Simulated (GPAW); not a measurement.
# Geometry or basis: what sets the conductance of furan-2,5-dithiol between two Cu chains

How well does furan-2,5-dithiol between two Cu chains conduct once its atoms have relaxed, and how much do cheaper levels lose?

Method: GPAW LCAO, PAW setups; relaxation of the junction within the symmetry of its start, lead ends held, in the first sound run; inputs show where later runs differ, in GPAW 26.7.0.

### Step 1. Starting point

The cell holds 21 atoms: 12 Cu, 2 S, 4 C, 1 O and 2 H. Cell: a = 14.063 Å, b = 9.000 Å, c = 33.313 Å, α = 90.0°, β = 90.0°, γ = 90.0°. Regions: left lead, 6 atoms (6 Cu); channel, 9 atoms (2 S, 4 C, 1 O and 2 H); right lead, 6 atoms (6 Cu). Vacuum lies along a and b. The structure is stacked along c, and the current runs across the ab planes.

### Step 2. Relaxation

Transmission follows bond lengths closely, so the atoms between the held lead ends are relaxed first, within whatever symmetry the start has.

run.py

```python
import json
from ase import Atoms
from ase.constraints import FixAtoms
from ase.optimize import BFGS
from gpaw import GPAW, FermiDirac

device = Atoms(
    ['Cu', 'Cu', 'Cu', 'Cu', 'Cu', 'Cu', 'S', 'C', 'O', 'H', 'C', 'C', 'C', 'S', 'H', 'Cu', 'Cu', 'Cu', 'Cu', 'Cu', 'Cu'],
    positions=[
        [7.03127, 4.50000, 1.15000],
        [7.03127, 4.50000, 3.45000],
        [7.03127, 4.50000, 5.75000],
        [7.03127, 4.50000, 8.05000],
        [7.03127, 4.50000, 10.35000],
        [7.03127, 4.50000, 12.65000],
        [5.02000, 4.49998, 13.78618],
        [5.26601, 4.49998, 15.50616],
        [6.51377, 4.49999, 16.05361],
        [3.25000, 4.49999, 16.37528],
        [4.32262, 4.49999, 16.51097],
        [6.37714, 4.50000, 17.41079],
        [5.03608, 4.50000, 17.73520],
        [7.75772, 4.49999, 18.47008],
        [4.61837, 4.50001, 18.73205],
        [7.03127, 4.50000, 20.66288],
        [7.03127, 4.50000, 22.96288],
        [7.03127, 4.50000, 25.26288],
        [7.03127, 4.50000, 27.56288],
        [7.03127, 4.50000, 29.86288],
        [7.03127, 4.50000, 32.16288]],
    cell=[[14.06253, 0.0, 0.0], [0.0, 9.0, 0.0], [0.0, 0.0, 33.31288]],
    pbc=True)

device.set_constraint(FixAtoms([0, 1, 2, 3, 4, 16, 17, 18, 19, 20]))
device.calc = GPAW(mode='lcao', basis='dzp', xc='PBE', h=0.18,
                   kpts={'size': (1, 1, 3), 'gamma': True},
                   symmetry={'tolerance': 1e-3, 'extra_ids': [1, 1, 1, 1, 1, 0, 0, 0, 0, 0, 0, 0, 0, 0, 0, 0, 1, 1, 1, 1, 1]},
                   occupations=FermiDirac(0.1), maxiter=250,
                   mixer=dict(beta=0.1, nmaxold=8, weight=100.0),
                   convergence=dict(density=0.0001), txt='relax.txt')
path = []
opt = BFGS(device, maxstep=0.15)
opt.attach(lambda: path.append((device.get_potential_energy(), device.positions.tolist(), device.get_forces().tolist())))
relaxed = bool(opt.run(fmax=0.05, steps=50))
json.dump(dict(relaxed=relaxed, path=path, positions=device.positions.tolist(), moments=device.get_magnetic_moments().tolist(),
               forces=device.get_forces(apply_constraint=False).tolist()), open('result.json', 'w'))
```

Run with:

```sh
> OMP_NUM_THREADS=1 OPENBLAS_NUM_THREADS=1 python run.py
```

What it wrote:

```text
Step          Energy          fmax
BFGS:    0      -69.631650        2.118867
BFGS:    1      -69.793352        0.899250
BFGS:    2      -69.847130        0.731101
BFGS:    3      -69.901023        0.604918
BFGS:    4      -69.911829        0.432297
BFGS:    5      -69.923066        0.282028
BFGS:    6      -69.930555        0.232220
BFGS:    7      -69.935432        0.205596
BFGS:    8      -69.941430        0.238519
BFGS:    9      -69.948276        0.277796
BFGS:   10      -69.951981        0.189633
BFGS:   11      -69.956266        0.137474
BFGS:   12      -69.957706        0.121544
BFGS:   13      -69.959484        0.135623
BFGS:   14      -69.960715        0.133751
BFGS:   15      -69.962763        0.195693
[...]
BFGS:   39      -70.112870        0.182410
BFGS:   40      -70.114591        0.147364
BFGS:   41      -70.099628        0.444229
BFGS:   42      -70.117857        0.098051
BFGS:   43      -70.118633        0.105580
BFGS:   44      -70.119391        0.065801
BFGS:   45      -70.119453        0.078528
BFGS:   46      -70.120166        0.041252
```

The job ended after 33 min (1 thread of Arm Neoverse V2, shared host; peak memory 1.9 GiB).

This run has no spin polarisation, although Cu can carry a moment.

The steps of the relaxation (22 of 47):

```
step  energy less that of the first step (eV)  largest force (eV/Å)
   1                                   0.0000                2.1189
   3                                  -0.2162                0.7311
   5                                  -0.2829                0.4323
   8                                  -0.3061                0.2056
  10                                  -0.3191                0.2778
  12                                  -0.3262                0.1375
  14                                  -0.3298                0.1356
  16                                  -0.3337                0.1957
  19                                  -0.3381                0.1402
  21                                  -0.3392                0.1295
  23                                  -0.3427                0.1377
  25                                  -0.3572                0.4928
  27                                  -0.3735                0.1944
  29                                  -0.3774                0.1865
  32                                  -0.3929                0.3451
  34                                  -0.4335                0.6255
  36                                  -0.4725                0.5054
  38                                  -0.4926                0.1718
  40                                  -0.5026                0.1824
  43                                  -0.5052                0.0981
  45                                  -0.5076                0.0658
  47                                  -0.5080                0.0413
```

The atoms that moved most (Å):

```csv
atom,dx,dy,dz,length
Cu6,-1.008,0.000,-0.162,1.021
S7,-0.351,0.000,0.403,0.534
H10,-0.037,0.000,0.494,0.495
H15,0.172,0.000,0.418,0.452
Cu16,0.451,0.000,-0.011,0.451
C11,-0.010,0.000,0.431,0.431
C13,0.073,0.000,0.360,0.367
C8,-0.079,0.000,0.312,0.322
```

The relaxation lowered the energy of the cell by 0.508 eV (energies extrapolated to zero smearing; the optimiser's log prints free energies). The largest force left on a free atom is 0.041 eV/Å.

### Step 3. Double-zeta polarised basis

Localised orbitals split the wire into layers that couple to their neighbours alone, which is what the Green's function method needs; double zeta with polarisation is the usual level for numbers.

This step: GPAW LCAO, PAW setups; Landauer transmission from Green's functions with principal layers (ASE), zero bias (GPAW 26.7.0).

run.py

```python
import json
import numpy as np
from ase import Atoms
from ase.transport.calculators import TransportCalculator
from gpaw import GPAW, FermiDirac
from gpaw.lcao.tools import get_lcao_hamiltonian
from scipy.linalg import eigh

# The junction with lead layers at both ends, along the third cell vector
device = Atoms(
    ['Cu', 'Cu', 'Cu', 'Cu', 'Cu', 'Cu', 'S', 'C', 'O', 'H', 'C', 'C', 'C', 'S', 'H', 'Cu', 'Cu', 'Cu', 'Cu', 'Cu', 'Cu'],
    positions=[
        [7.03127, 4.50000, 1.15000],
        [7.03127, 4.50000, 3.45000],
        [7.03127, 4.50000, 5.75000],
        [7.03127, 4.50000, 8.05000],
        [7.03127, 4.50000, 10.35000],
        [6.02310, 4.50000, 12.48769],
        [4.66937, 4.49998, 14.18909],
        [5.18694, 4.49998, 15.81836],
        [6.50416, 4.49999, 16.26717],
        [3.21292, 4.49999, 16.86885],
        [4.31291, 4.49999, 16.94228],
        [6.46325, 4.50000, 17.67202],
        [5.10935, 4.50000, 18.09479],
        [7.94967, 4.49999, 18.51548],
        [4.79041, 4.50001, 19.15007],
        [7.48185, 4.50000, 20.65221],
        [7.03127, 4.50000, 22.96288],
        [7.03127, 4.50000, 25.26288],
        [7.03127, 4.50000, 27.56288],
        [7.03127, 4.50000, 29.86288],
        [7.03127, 4.50000, 32.16288]],
    cell=[[14.06253, 0.0, 0.0], [0.0, 9.0, 0.0], [0.0, 0.0, 33.31288]],
    pbc=True)

# One principal layer of the lead: the first 3 atoms of the device
lead = Atoms(
    ['Cu', 'Cu', 'Cu'],
    positions=[
        [7.03127, 4.50000, 1.15000],
        [7.03127, 4.50000, 3.45000],
        [7.03127, 4.50000, 5.75000]],
    cell=[[14.06253, 0.0, 0.0], [0.0, 9.0, 0.0], [0.0, 0.0, 6.9]],
    pbc=True)

settings = dict(mode='lcao', basis='dzp', xc='PBE', h=0.18,
                occupations=FermiDirac(0.1), maxiter=250,
                mixer=dict(beta=0.1, nmaxold=8, weight=100.0),
                convergence=dict(density=0.0001))
energies = np.arange(-2, 2 + 1e-9, 0.025)
eta = 0.0001
n1, n2 = 1, 1
# k and -k transmit alike, so half of the mesh across the current serves
mesh = [(i, j) for i in range(n1) for j in range(n2) if (i, j) <= (-i % n1, -j % n2)]
weights = np.array([1 if (i, j) == (-i % n1, -j % n2) else 2 for i, j in mesh]) / (n1 * n2)


def ground_state(atoms, size, txt):
    atoms.calc = GPAW(kpts={'size': size, 'gamma': True}, symmetry={'tolerance': 1e-3}, txt=txt, **settings)
    atoms.get_potential_energy()
    return atoms.calc.get_fermi_level()


def blocks(atoms, fermi, points, nz, cells):
    """H - E_F S and S between cell 0 and the cells above it, at each point across the current."""
    kz = np.arange(nz) / nz
    calc = atoms.calc.fixed_density(kpts=[(*k, z) for k in points for z in kz], symmetry='off', txt=None)
    H, S = get_lcao_hamiltonian(calc)
    H = (H - fermi * S).reshape(len(H), len(points), nz, *S.shape[1:])
    S = S.reshape(H.shape[1:])
    phases = [np.exp(-2j * np.pi * kz * R) / nz for R in cells]
    return [(np.einsum('skzij,z->ksij', H, p), np.einsum('kzij,z->kij', S, p)) for p in phases]


def pair(a, b):
    return np.block([[a, b], [b.T.conj(), a]])


def count_channels(h, s, cells, nk=240):
    """Half the number of times that the lead's bands cross each energy, unfolded to its shortest repeat."""
    b = len(h) // cells
    bands = []
    for k in (np.arange(nk + 1) + 0.5) / nk:
        hk, sk = h[:b, :b].copy(), s[:b, :b].copy()
        for R in range(1, cells):
            phase, block = np.exp(2j * np.pi * k * R), slice(R * b, (R + 1) * b)
            hk += h[:b, block] * phase + (h[:b, block] * phase).T.conj()
            sk += s[:b, block] * phase + (s[:b, block] * phase).T.conj()
        w, u = eigh(sk)
        x = u[:, w > 1e-5] / w[w > 1e-5]**0.5  # drop near-dependent combinations
        bands.append(np.r_[eigh(x.T.conj() @ hk @ x, eigvals_only=True), [1e9] * (w <= 1e-5).sum()])
    below = np.array(bands)[:, :, None] < energies
    return (below[1:] != below[:-1]).sum((0, 1)) / 2


fermi_lead = ground_state(lead, (1, 1, 16), 'lead.txt')
fermi_device = ground_state(device, (1, 1, 3), 'device.txt')
T, channels, eigen, tail, misfit, shifts = [], [], [], 0.0, 0.0, []
for first in range(0, len(mesh), 251):
    points = [(i / n1, j / n2) for i, j in mesh[first:first + 251]]
    (H0k, S0k), (H1k, S1k), (H2k, _) = blocks(lead, fermi_lead, points, 5, range(3))
    [(Hk, Sk)] = blocks(device, fermi_device, points, 2, [0])
    tail = max(tail, abs(H2k).max())
    for H0, S0, H1, S1, H, S in zip(H0k, S0k, H1k, S1k, Hk, Sk):
        n = len(S0)
        # Shift the lead onto the potential of the device's first layer
        shift = ((H[:, 0, 0] - H0[:, 0, 0]) / S0[0, 0]).real.mean()
        shifts.append(shift)
        misfit = max(misfit, abs(H[:, :n, :n] - H0 - shift * S0).max())
        Tk, Ck, Ek = [], [], []
        for s in range(len(H)):
            t = s % len(H0)  # a lead without moments serves both spins
            h1, s1 = pair(H0[t] + shift * S0, H1[t] + shift * S1), pair(S0, S1)
            leads = dict(h1=h1, s1=s1, energies=energies, eta=eta, eta1=eta, eta2=eta)
            calc = TransportCalculator(h=H[s], s=S, eigenchannels=3, **leads)
            Tk.append(calc.get_transmission())
            Ek.append(np.sort(calc.eigenchannels_ne, axis=0)[::-1])
            Ck.append(count_channels(h1, s1, 6))
        T.append(Tk)
        channels.append(Ck)
        eigen.append(Ek)
T, channels = np.array(T), np.array(channels)
mean, open_channels = np.einsum('kse,k->se', T, weights), np.einsum('kse,k->se', channels, weights)

print(f'basis functions: device {len(S)}, principal layer {n}')
print(f'Fermi level: lead {fermi_lead:.4f} eV, device {fermi_device:.4f} eV; lead shifted by {np.mean(shifts):.4f} eV')
print(f'largest coupling past the next layer {tail:.2e} eV, largest misfit of the first layer {misfit:.3f} eV')
print('  E-E_F (eV)   ' + 'T (one spin)  channels')
for e, t, c in zip(energies, mean.T, open_channels.T):
    print(f'{e:10.3f}  ', *[f'{x:11.4e}' for x in t], *[f'{x:9.4f}' for x in c])

kT = 8.617333e-5 * 300
fine = np.linspace(energies[0], energies[-1], 4001)
both = np.exp(np.interp(fine, energies, np.log(np.maximum(mean.sum(0) * 2 / len(mean), 1e-30))))
fermi = lambda mu: 1 / (1 + np.exp(np.clip((fine - mu) / kT, -200, 200)))
slope = fermi(0) * (1 - fermi(0)) / kT
G = np.trapezoid(both * slope, fine) / 2
seebeck = -np.trapezoid(both * slope * fine, fine) / (2 * G * 300) * 1e6
print(f'conductance at 300 K: {G:.5g} G0 a cell; thermopower {seebeck:.4g} uV/K')
bias = [0.1, 0.2, 0.5, 1.0, 1.5, 2.0]
current = [38.74 * np.trapezoid(both * (fermi(V / 2) - fermi(-V / 2)), fine) for V in bias]
for V, I in zip(bias, current):
    print(f'current from the zero-bias T(E) at {V} V: {I:.5g} uA')
zero = abs(energies).argmin()
json.dump(dict(energies=energies.tolist(), T=mean.tolist(), channels=open_channels.tolist(), G=G, seebeck=seebeck,
               bias=bias, current=current, tail=tail, misfit=misfit, shift=np.mean(shifts), n_device=len(S), n_lead=n,
               fermi=[fermi_lead, fermi_device], energy=device.get_potential_energy(),
               moments=device.get_magnetic_moments().tolist(), mesh=mesh, weights=weights.tolist(),
               T_k=T[:, :, zero].tolist(), eigen=np.array(eigen[0]).tolist()), open('result.json', 'w'))
```

What it wrote:

```text
basis functions: device 281, principal layer 45
Fermi level: lead -3.9658 eV, device -3.7917 eV; lead shifted by -0.0087 eV
largest coupling past the next layer 4.59e-05 eV, largest misfit of the first layer 0.044 eV
  E-E_F (eV)   T (one spin)  [channel counts left out]
    -2.000    3.6207e-03
    -1.975    3.6399e-03
    -1.950    3.6851e-03
    -1.925    3.7629e-03
    -1.900    3.8839e-03
    -1.875    4.0665e-03
    -1.850    4.3440e-03
    -1.825    4.7851e-03
    -1.800    5.5568e-03
    -1.775    7.2020e-03
    -1.750    1.3382e-02
    -1.725    2.8484e-01
    -1.700    4.5554e-01
    -1.675    4.6190e-01
    -1.650    4.5395e-01
    -1.625    4.5651e-01
[...]
1.825    1.0358e-03
     1.850    1.0331e-03
     1.875    1.0304e-03
     1.900    1.0275e-03
     1.925    1.0246e-03
     1.950    1.0216e-03
     1.975    1.0185e-03
     2.000    1.0152e-03
conductance at 300 K: 0.0019378 G0 a cell; thermopower 47.58 uV/K
current from the zero-bias T(E) at 0.1 V: 0.015808 uA
current from the zero-bias T(E) at 0.2 V: 0.040266 uA
current from the zero-bias T(E) at 0.5 V: 0.48013 uA
current from the zero-bias T(E) at 1.0 V: 1.9616 uA
current from the zero-bias T(E) at 1.5 V: 5.8005 uA
current from the zero-bias T(E) at 2.0 V: 9.4512 uA
```

Run time: 2.5 min. Hardware: 1 thread; peak memory 2.1 GiB.

Numbers from this step:

```
conductance                                    : 0.001938 G₀
largest coupling past the next principal layer : 4.59e-5 eV
largest misfit of the first principal layer    : 0.04374 eV
shift that aligns the lead                     : -0.008659 eV
basis functions of the junction                : 281
basis functions of a principal layer           : 45
transmission at the Fermi level (one spin)     : 0.001797
```

One spin. The transmission, zone mean by energy, zero at the Fermi level:

```csv
energy (eV),"transmission, zone mean"
-2.000,0.00362
-1.900,0.00388
-1.800,0.00556
-1.700,0.456
-1.600,0.475
-1.500,0.680
-1.400,0.885
-1.300,1.01
-1.250,1.02
-1.200,0.793
-1.100,0.395
-1.000,0.216
-0.900,0.169
-0.800,0.184
-0.700,0.186
-0.600,0.316
-0.500,0.0618
-0.400,0.0735
-0.300,0.0684
-0.200,0.0570
-0.100,0.00195
0.000,0.00180
0.100,0.00166
0.200,0.00155
0.300,0.00146
0.400,0.00138
0.500,0.00132
0.600,0.00126
0.700,0.00122
0.800,0.00118
0.900,0.00115
1.000,0.00113
1.100,0.00111
1.200,0.00110
1.300,0.00109
1.400,0.00108
1.500,0.00107
1.600,0.00106
1.700,0.00105
1.800,0.00104
1.900,0.00103
2.000,0.00102
```

Not self-consistent under bias; the bias window is split evenly. Table of current through one cell, from the zero-bias transmission by bias:

| bias (V) | current through one cell, from the zero-bias transmission (μA) |
| --- | --- |
| 0.100 | 0.0158 |
| 0.200 | 0.0403 |
| 0.500 | 0.480 |
| 1.000 | 1.96 |
| 1.500 | 5.80 |
| 2.000 | 9.45 |

Transmission of the three most open eigenchannels against energy, zero at the Fermi level:

| energy (eV) | channel 1 | channel 2 | channel 3 |
| --- | --- | --- | --- |
| -2.000 | 0.00362 | 0 | 0 |
| -1.900 | 0.00388 | 0 | 0 |
| -1.800 | 0.00556 | 1.5e-10 | 0 |
| -1.700 | 0.279 | 0.176 | 4.2e-6 |
| -1.600 | 0.407 | 0.0682 | 2.9e-5 |
| -1.500 | 0.659 | 0.0208 | 2.3e-4 |
| -1.400 | 0.870 | 0.0144 | 4.1e-4 |
| -1.300 | 0.985 | 0.0298 | 4.0e-5 |
| -1.200 | 0.729 | 0.0620 | 0.00209 |
| -1.100 | 0.369 | 0.0215 | 0.00388 |
| -1.000 | 0.203 | 0.0108 | 0.00230 |
| -0.900 | 0.161 | 0.00640 | 0.00143 |
| -0.800 | 0.179 | 0.00445 | 0.00112 |
| -0.700 | 0.181 | 0.00346 | 8.8e-4 |
| -0.600 | 0.311 | 0.00401 | 8.3e-4 |
| -0.500 | 0.0585 | 0.00304 | 2.5e-4 |
| -0.400 | 0.0706 | 0.00264 | 2.0e-4 |
| -0.300 | 0.0660 | 0.00225 | 1.3e-4 |
| -0.200 | 0.0550 | 0.00197 | 5.6e-6 |
| -0.100 | 0.00195 | 1.3e-10 | 0 |
| 0.000 | 0.00180 | 0 | 0 |
| 0.100 | 0.00166 | 0 | 0 |
| 0.200 | 0.00155 | 0 | 0 |
| 0.300 | 0.00146 | 0 | 0 |
| 0.400 | 0.00138 | 0 | 0 |
| 0.500 | 0.00132 | 0 | 0 |
| 0.600 | 0.00126 | 0 | 0 |
| 0.700 | 0.00122 | 0 | 0 |
| 0.800 | 0.00118 | 0 | 0 |
| 0.900 | 0.00115 | 0 | 0 |
| 1.000 | 0.00113 | 0 | 0 |
| 1.100 | 0.00111 | 0 | 0 |
| 1.200 | 0.00110 | 0 | 0 |
| 1.300 | 0.00109 | 0 | 0 |
| 1.400 | 0.00108 | 0 | 0 |
| 1.500 | 0.00107 | 0 | 0 |
| 1.600 | 0.00106 | 0 | 0 |
| 1.700 | 0.00105 | 0 | 0 |
| 1.800 | 0.00104 | 0 | 0 |
| 1.900 | 0.00103 | 0 | 0 |
| 2.000 | 0.00102 | 0 | 0 |

Couplings past the next layer reach 4.6e-5 eV, small enough to drop; the matrix elements of the cell's first layer differ from the bulk lead's by up to 0.044 eV. That layer keeps its own values in the calculation, and only beyond it is the lead taken as perfect. The Fermi levels of lead and junction count from different zeros of potential, one for each periodic cell; with both set to zero, the small remaining shift is what aligns them. By hand: G = 0.001938 × 77.48 μS = 0.150 μS, a resistance of 6660 kΩ; at 0.1 V a linear junction would pass 0.0150 μA, and the integral over the bias window gives 0.0158 μA.

[end of part 1 of 3]

[Logs are printed without paths, hosts, clocks, repeated set-up lines and the standing remarks that a program may print on its own settings, such as how far it seeks lower states.]

[Hosts, paths, dates, database ids (printed as entryN), source tags and the programs' standing remarks are cut or masked in the printed files.]
